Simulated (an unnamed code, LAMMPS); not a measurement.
# Molecular dynamics of liquid hydrogen fluoride at 293 K (108 atoms), part 2 of 2

How do the atoms of liquid hydrogen fluoride at 293 K (108 atoms) move, and what local order do they keep?

unnamed code; Kohn-Sham DFT, PBE, PAW (set soft_2), plane waves.

The cell: 54 F and 54 H. The network of bonds at the start is that of the classical potential that made the cell. The Brillouin zone is sampled at Γ only, in a cell whose shortest periodic width is 12 Å.

So far, density (g/cm³): step 5 (structure statistics late in the run) 1.01.

## 6. Single point at the last frame

The last frame is solved once more, with the analyses that the dynamics left out.

The input, input.yaml:

```yaml
crystal:
  lattice:
    - [12.10814, 0.0, 0.0]
    - [0.0, 12.10814, 0.0]
    - [0.0, 0.0, 12.10814]
  atoms:
    - { symbol: F, position: [0.79867, 0.12753, 0.81323] }
    - { symbol: H, position: [0.86677, 0.16954, 0.82576] }
    - { symbol: F, position: [0.46439, 0.3845, 0.62578] }
    - { symbol: H, position: [0.40732, 0.3682, 0.67742] }
    - { symbol: F, position: [0.2933, 0.34738, 0.99015] }
    - { symbol: H, position: [0.26955, 0.3741, 0.06095] }
    - { symbol: F, position: [0.40354, 0.08016, 0.2148] }
    - { symbol: H, position: [0.32168, 0.08429, 0.20815] }
    - { symbol: F, position: [0.13026, 0.24768, 0.59046] }
    - { symbol: H, position: [0.17138, 0.18607, 0.60942] }
    - { symbol: F, position: [0.74246, 0.59273, 0.65367] }
    - { symbol: H, position: [0.81185, 0.57666, 0.61665] }
    - { symbol: F, position: [0.82141, 0.47603, 0.25053] }
    - { symbol: H, position: [0.85063, 0.54151, 0.28623] }
    - { symbol: F, position: [0.21507, 0.74616, 0.88156] }
    - { symbol: H, position: [0.20495, 0.69749, 0.94055] }
    - { symbol: F, position: [0.81971, 0.77898, 0.56848] }
    - { symbol: H, position: [0.79403, 0.85187, 0.56632] }
    - { symbol: F, position: [0.24746, 0.87146, 0.55768] }
    - { symbol: H, position: [0.32312, 0.88954, 0.56982] }
    - { symbol: F, position: [0.95864, 0.90106, 0.404] }
    - { symbol: H, position: [0.99727, 0.83433, 0.41064] }
    - { symbol: F, position: [0.87164, 0.26287, 0.36863] }
    - { symbol: H, position: [0.91962, 0.20274, 0.37839] }
    - { symbol: F, position: [0.72391, 0.33493, 0.49066] }
    - { symbol: H, position: [0.78579, 0.31023, 0.44768] }
    - { symbol: F, position: [0.12303, 0.58679, 0.0193] }
    - { symbol: H, position: [0.09588, 0.53355, 0.96424] }
    - { symbol: F, position: [0.14169, 0.55512, 0.61049] }
    - { symbol: H, position: [0.18566, 0.48951, 0.58907] }
    - { symbol: F, position: [0.63924, 0.81993, 0.39362] }
    - { symbol: H, position: [0.61421, 0.82575, 0.3176] }
    - { symbol: F, position: [0.54982, 0.89362, 0.20554] }
    - { symbol: H, position: [0.50978, 0.86159, 0.13761] }
    - { symbol: F, position: [0.85014, 0.37695, 0.95074] }
    - { symbol: H, position: [0.77742, 0.37959, 0.98624] }
    - { symbol: F, position: [0.88785, 0.01725, 0.63457] }
    - { symbol: H, position: [0.96808, 0.99274, 0.63899] }
    - { symbol: F, position: [0.68304, 0.93763, 0.63704] }
    - { symbol: H, position: [0.61958, 0.92188, 0.59549] }
    - { symbol: F, position: [0.65577, 0.44473, 0.76429] }
    - { symbol: H, position: [0.7036, 0.49292, 0.72247] }
    - { symbol: F, position: [0.18898, 0.07037, 0.17027] }
    - { symbol: H, position: [0.11688, 0.05339, 0.14702] }
    - { symbol: F, position: [0.23542, 0.39883, 0.19073] }
    - { symbol: H, position: [0.2847, 0.36743, 0.24403] }
    - { symbol: F, position: [0.42137, 0.52915, 0.08493] }
    - { symbol: H, position: [0.43681, 0.51827, 0.00625] }
    - { symbol: F, position: [0.94218, 0.48159, 0.5809] }
    - { symbol: H, position: [0.01076, 0.51687, 0.58719] }
    - { symbol: F, position: [0.48892, 0.84952, 0.58339] }
    - { symbol: H, position: [0.49223, 0.77193, 0.56184] }
    - { symbol: F, position: [0.00452, 0.19086, 0.84474] }
    - { symbol: H, position: [0.07555, 0.16466, 0.87255] }
    - { symbol: F, position: [0.20189, 0.11731, 0.88928] }
    - { symbol: H, position: [0.21441, 0.04692, 0.92836] }
    - { symbol: F, position: [0.02183, 0.00795, 0.06817] }
    - { symbol: H, position: [0.9694, 0.06383, 0.09782] }
    - { symbol: F, position: [0.08633, 0.95995, 0.67962] }
    - { symbol: H, position: [0.14709, 0.93244, 0.63288] }
    - { symbol: F, position: [0.2662, 0.09646, 0.64473] }
    - { symbol: H, position: [0.33769, 0.1293, 0.6731] }
    - { symbol: F, position: [0.60461, 0.5155, 0.40757] }
    - { symbol: H, position: [0.64529, 0.44825, 0.43615] }
    - { symbol: F, position: [0.90128, 0.17223, 0.10613] }
    - { symbol: H, position: [0.93176, 0.24426, 0.11344] }
    - { symbol: F, position: [0.44982, 0.171, 0.70758] }
    - { symbol: H, position: [0.50205, 0.18974, 0.76479] }
    - { symbol: F, position: [0.46529, 0.81849, 0.04034] }
    - { symbol: H, position: [0.52126, 0.80433, 0.98203] }
    - { symbol: F, position: [0.24803, 0.3923, 0.53067] }
    - { symbol: H, position: [0.19123, 0.33632, 0.54815] }
    - { symbol: F, position: [0.48481, 0.51164, 0.87074] }
    - { symbol: H, position: [0.55422, 0.49321, 0.83806] }
    - { symbol: F, position: [0.47563, 0.23787, 0.47227] }
    - { symbol: H, position: [0.48129, 0.28761, 0.53234] }
    - { symbol: F, position: [0.09942, 0.74245, 0.46772] }
    - { symbol: H, position: [0.12096, 0.66848, 0.43792] }
    [... 24 atom lines left out ...]
    - { symbol: F, position: [0.30394, 0.34742, 0.74866] }
    - { symbol: H, position: [0.29281, 0.35641, 0.82689] }
    - { symbol: F, position: [0.32871, 0.27975, 0.32416] }
    - { symbol: H, position: [0.38547, 0.28551, 0.37651] }
    - { symbol: F, position: [0.00743, 0.10256, 0.35703] }
    - { symbol: H, position: [0.98909, 0.02675, 0.3751] }
kpoints:
  mp_grid: { grid: [1, 1, 1] }
hamiltonian:
  xc: pbe
scf:
  occupations: { method: fermi_dirac, width: 0.025 }
output:
  forces: true
  stress: true
  populations: true
  dos:
    method: { smearing: { sigma: 0.15 } }
    de: 0.1
    projected: { site_lists: { F: [F], H: [H] } }
  eigenvalues: true
  write_density: true
  write_potential: true
  volumetric_format: npy
  elf: true
```

Started as:

```sh
> dft run input.yaml --threads 4 --pin off --max-ram 8192MiB --backend cpu --events-out ev --progress --plain --runs-dir out
```

Wall time 19 s (4 threads of Arm Neoverse V2, shared host); peak memory 1.8 GiB; 73 s of CPU time.

The program notes that the exchange-correlation potential is rough where the density is thin.

Read from the output:

| Item | Value |
| --- | --- |
| free energy | -44522.4543 eV |
| free energy per atom | -412.2449 eV/atom |
| SCF cycles | 8 |
| pressure | -0.8551 GPa |
| r.m.s. force component | 0.7023 eV/Å |
| longest force | 2.727 eV/Å |
| Fermi energy | -2.408 eV |
| gap (highest filled to lowest empty level) | 6.308 eV |
| spilling of the projection | 0.006951 |

Length of the force by element:

```csv
element,coordination,atoms,mean length of the force (eV/Å),spread,least,most
F,all,54,1.13,0.546,0.198,2.73
H,all,54,1.02,0.570,0.147,2.59
```

Löwdin charges by element (they lack the spilled electrons, 0.028 e an atom on average):

```csv
element,coordination,atoms,mean charge (e),spread,least,most
F,all,54,-0.438,0.0212,-0.488,-0.398
H,all,54,0.494,0.0117,0.467,0.514
```

States in the cell by windows of 1 eV, zero at the Fermi level; the larger projections on atomic orbitals stand beside the total:

```csv
from (eV),to (eV),total,F p,H s
-18,-11,0.0,0.0,0.0
-11,-10,2.4,1.8,0.5
-10,-9,21.9,16.6,3.8
-9,-8,38.1,29.8,5.3
-8,-7,36.2,29.9,3.2
-7,-6,9.4,7.9,0.8
-6,-5,37.1,36.8,0.1
-5,-4,139.0,138.0,0.3
-4,-3,39.7,39.5,0.1
-3,-2,0.3,0.3,0.0
-2,2,0.0,0.0,0.0
2,3,0.1,0.0,0.1
3,4,2.5,0.2,1.7
4,5,11.5,0.9,7.2
```

Between -26 and -18 eV lie 106 more states.

The levels nearest the highest filled one (over half full), pooled over k-points and spins:

```csv
level less the highest filled one (eV),occupation
-0.394,2
-0.363,2
-0.328,2
-0.217,2
-0.153,2
0,2
6.31,0
7.18,0
7.35,0
7.54,0
7.66,0
7.71,0
```

ELF in the ac plane at fractional y = 0.368, with atoms of F and H within 0.2 Å of it. It is the smooth field of the valence electrons, not physical close to the nuclei.

Values, 13 rows by 16 columns, each cell a mean:
```
0.01 0.03 0.02 0.40 0.75 0.70 0.20 0.00 0.02 0.25 0.40 0.13 0.69 0.71 0.74 0.16
0.17 0.48 0.19 0.04 0.31 0.21 0.01 0.01 0.01 0.00 0.01 0.01 0.22 0.61 0.40 0.03
0.31 0.78 0.30 0.15 0.76 0.68 0.17 0.01 0.00 0.06 0.29 0.25 0.03 0.04 0.02 0.01
0.04 0.09 0.02 0.27 0.76 0.70 0.36 0.31 0.15 0.09 0.44 0.29 0.04 0.00 0.00 0.00
0.01 0.01 0.02 0.07 0.17 0.10 0.67 0.72 0.68 0.08 0.04 0.02 0.01 0.00 0.07 0.11
0.02 0.01 0.22 0.65 0.72 0.23 0.33 0.63 0.38 0.03 0.12 0.47 0.40 0.04 0.09 0.20
0.01 0.01 0.21 0.66 0.74 0.28 0.01 0.04 0.02 0.01 0.40 0.80 0.67 0.12 0.01 0.03
0.00 0.00 0.02 0.12 0.11 0.06 0.04 0.02 0.01 0.01 0.14 0.45 0.29 0.06 0.10 0.03
0.01 0.00 0.00 0.01 0.14 0.35 0.16 0.01 0.00 0.01 0.01 0.01 0.01 0.03 0.08 0.02
0.30 0.07 0.16 0.44 0.60 0.25 0.08 0.01 0.00 0.00 0.00 0.01 0.06 0.07 0.19 0.47
0.77 0.30 0.33 0.79 0.73 0.22 0.01 0.00 0.00 0.06 0.08 0.01 0.02 0.02 0.37 0.77
0.64 0.17 0.07 0.33 0.43 0.11 0.01 0.00 0.07 0.49 0.63 0.25 0.01 0.01 0.12 0.60
0.05 0.01 0.02 0.37 0.79 0.63 0.17 0.00 0.13 0.70 0.81 0.38 0.42 0.48 0.37 0.06
```
Columns run along a (12.1 Å), rows up along c (12.1 Å). Atoms in or near the plane, at fractional coordinates: F at (0.46, 0.63), H at (0.41, 0.68), H at (0.27, 0.06), F at (0.85, 0.95), H at (0.78, 0.99), H at (0.28, 0.24), H at (0.94, 0.22), H at (0.09, 0.82), H at (0.29, 0.83).

Valence density in the ac plane at fractional y = 0.368, with atoms of F and H within 0.2 Å of it. It is the smooth field of the valence electrons, not physical close to the nuclei.

Values in units of 1e0 e/Å³, 13 rows by 16 columns, each cell a mean:
```
0.0 0.0 0.0 0.2 2.9 1.5 0.1 0.0 0.0 0.1 0.2 0.1 0.9 6.4 2.4 0.0
0.1 0.3 0.1 0.0 0.2 0.1 0.0 0.0 0.0 0.0 0.0 0.0 0.1 0.7 0.3 0.0
0.1 0.8 0.2 0.1 1.7 1.5 0.1 0.0 0.0 0.0 0.2 0.1 0.0 0.0 0.0 0.0
0.0 0.0 0.0 0.1 2.9 2.9 0.4 0.2 0.1 0.0 0.2 0.1 0.0 0.0 0.0 0.0
0.0 0.0 0.0 0.1 0.1 0.1 1.2 5.4 1.1 0.0 0.0 0.0 0.0 0.0 0.0 0.0
0.0 0.0 0.2 1.8 2.3 0.1 0.3 1.8 0.4 0.0 0.0 0.3 0.2 0.0 0.0 0.0
0.0 0.0 0.1 1.6 2.2 0.1 0.0 0.0 0.0 0.0 0.3 3.2 1.2 0.1 0.0 0.0
0.0 0.0 0.0 0.0 0.1 0.0 0.0 0.0 0.0 0.0 0.1 0.4 0.2 0.0 0.0 0.0
0.0 0.0 0.0 0.0 0.1 0.1 0.0 0.0 0.0 0.0 0.0 0.0 0.0 0.0 0.0 0.0
0.2 0.0 0.0 0.5 0.9 0.2 0.0 0.0 0.0 0.0 0.0 0.0 0.0 0.0 0.1 0.3
3.7 0.1 0.2 2.9 2.2 0.1 0.0 0.0 0.0 0.0 0.0 0.0 0.0 0.0 0.3 3.4
1.0 0.1 0.0 0.3 0.4 0.1 0.0 0.0 0.0 0.2 0.6 0.1 0.0 0.0 0.1 0.9
0.0 0.0 0.0 0.3 3.0 1.4 0.1 0.0 0.0 0.9 3.0 0.3 0.3 0.5 0.2 0.0
```
Columns run along a (12.1 Å), rows up along c (12.1 Å). Atoms in or near the plane, at fractional coordinates: F at (0.46, 0.63), H at (0.41, 0.68), H at (0.27, 0.06), F at (0.85, 0.95), H at (0.78, 0.99), H at (0.28, 0.24), H at (0.94, 0.22), H at (0.09, 0.82), H at (0.29, 0.83).

Mean Löwdin charges: F -0.44, H +0.49 e (they miss 0.70 % of the electrons, so they add up to more than the cell's charge). The largest share in the top eV of filled states is F p (100 % of the projected weight), and in the lowest eV of empty states H s (79 % of the projected weight).

Local excerpt of 13 atoms (numbers count through the whole input) about F79, which bears the longest force; x, y, z are measured from there.

```csv
atom,x,y,z,distance (Å),Löwdin charge (e),Fx,Fy,Fz (eV/Å)
F79,0.00,0.00,0.00,0.00,-0.46,1.50,2.23,0.47
H80,-0.53,-0.72,-0.15,0.91,0.51,-1.33,-2.19,-0.40
H36,1.68,0.56,-0.65,1.89,0.50,1.29,-0.27,-0.78
F87,-1.36,-2.33,0.06,2.69,-0.45,0.80,0.50,-1.63
F35,2.56,0.53,-1.08,2.83,-0.47,-1.47,0.10,0.78
F85,-0.27,-1.18,-2.61,2.88,-0.43,0.44,-0.75,-0.25
H88,-1.66,-2.42,0.92,3.08,0.51,-0.95,-0.49,1.60
H86,0.60,-1.64,-2.76,3.26,0.48,-0.68,0.29,0.25
H74,-1.02,1.93,-2.45,3.28,0.49,0.40,-0.23,-0.26
H48,-2.44,2.24,-0.41,3.34,0.49,0.08,0.18,0.98
F73,-1.86,2.16,-2.05,3.51,-0.46,-0.47,0.17,0.33
F47,-2.63,2.37,0.54,3.58,-0.44,0.27,-0.11,-1.19
F41,0.21,1.35,-3.34,3.61,-0.44,0.09,0.05,0.24
```

## 7. Results

| Quantity | Value |
| --- | --- |
| mean temperature, second half | 366.3 K |
| temperature swing, second half | 49.31 K |
| free energy per atom | -412.2449 eV/atom |
| pressure | -0.8551 GPa |
| r.m.s. force component | 0.7023 eV/Å |
| gap (highest filled to lowest empty level) | 6.308 eV |
| wall time of the 3 DFT runs | 33 min |

Over the second half of 140 fs the temperature averages 366 K, falling from about 433 to 317 K (means over the first and last quarter of that half). The mean temperature of 366 K lies well off the 293 K of the input, so the thermostat hasn't yet brought the run to equilibrium. The run spans 0.14 ps, too short for its means to be equilibrium values. Filled and empty levels are parted by 6.31 eV (at Γ alone); a semilocal functional tends to put such gaps too low. In a disordered cell it changes from sample to sample and from frame to frame.

**Limits.** The pressure of a single frame lacks the kinetic term, about 0.31 GPa here.

[Logs are printed without paths, hosts, clocks, repeated set-up lines and the standing remarks that a program may print on its own settings, such as how far it seeks lower states.]

[Hosts, paths, dates, database ids (printed as entryN), source tags and the programs' standing remarks are cut or masked in the printed files.]
